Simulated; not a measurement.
Computed results, one entry a study.

## (AgCl)2(AgBr)2 [001] superlattice, started as rocksalt type: from the cell to its phonons

Symmetry: P4/nmm, No. 129, tetragonal system. The conventional cell has a = 3.953 Å, b = 3.953 Å, c = 11.054 Å, α = 90.00°, β = 90.00°, γ = 90.00°. Nearest to Ag lie 5 Cl at 2.64 to 2.80 Å and 1 Br at 2.78 Å. Nearest to Ag lie 1 Cl at 2.74 Å and 5 Br at 2.80 to 2.90 Å. Nearest to Br lie 6 Ag at 2.78 to 2.90 Å. Cl has 6 Ag at 2.64 to 2.80 Å nearest. Farther neighbours and most contacts between anions are not listed.

```xyz
8
Lattice="2.7953 2.7953 0.0000 -2.7953 2.7953 0.0000 0.0000 0.0000 11.0536" Properties=species:S:1:pos:R:3 pbc="T T T"
Ag    0.0000    0.0000    0.0641
Ag    0.0000    2.7953    2.6993
Ag    0.0000    0.0000    5.4447
Ag    0.0000    2.7953    8.3723
Br    0.0000    2.7953    5.4750
Br    2.7953    2.7953    8.3420
Cl    0.0000    2.7953    0.0564
Cl    2.7953    2.7953    2.7070
```

```
method                                                  : DFT PBEsol, scalar-relativistic, plane waves, PAW
program                                                 : unnamed code
settings of one run                                     : cutoff 420 eV, 8×8×4 k-mesh, fixed occupations
cost                                                    : 3 runs, 6.8 min in all on 8 threads of Intel Xeon Platinum 8259CL at 2.50GHz (Skylake/Cascade Lake), shared host (the runs of this entry)
notes                                                   : The structure was built from a prototype and need not be the compound’s stable phase. The starting cell was built on a prototype and not taken from a measurement, so the phase need not exist. These are harmonic frequencies at zero temperature: anharmonic shifts, linewidths and thermal expansion are left out.
space group after relaxation (within 0.01 Å)            : P4/nmm
volume per atom                                         : 21.6 Å³
gap on the k-mesh                                       : 0.502 eV
highest optical mode at the zone centre (no LO-TO term) : 192 cm⁻¹
top of the zone-centre spectrum with the field          : 192 cm⁻¹
lowest optical zone-centre mode                         : 21.9 cm⁻¹
mean high-frequency dielectric constant                 : 6.03
mean static dielectric constant                         : 14.3
largest Born charge (third of the trace)                : -1.51 e
imaginary modes at Γ (the only wavevector solved)       : none
```

The structure is stable against zone-centre distortions, since no mode there is imaginary; other wavevectors were not solved, so zone-boundary instabilities are untested. Without the field, the optical modes at Γ span 22 to 192 cm⁻¹.

[Logs are printed without paths, hosts, clocks, repeated set-up lines and the standing remarks that a program may print on its own settings, such as how far it seeks lower states.]

[Hosts, paths, dates, database ids (printed as entryN), source tags and the programs' standing remarks are cut or masked in the printed files.]
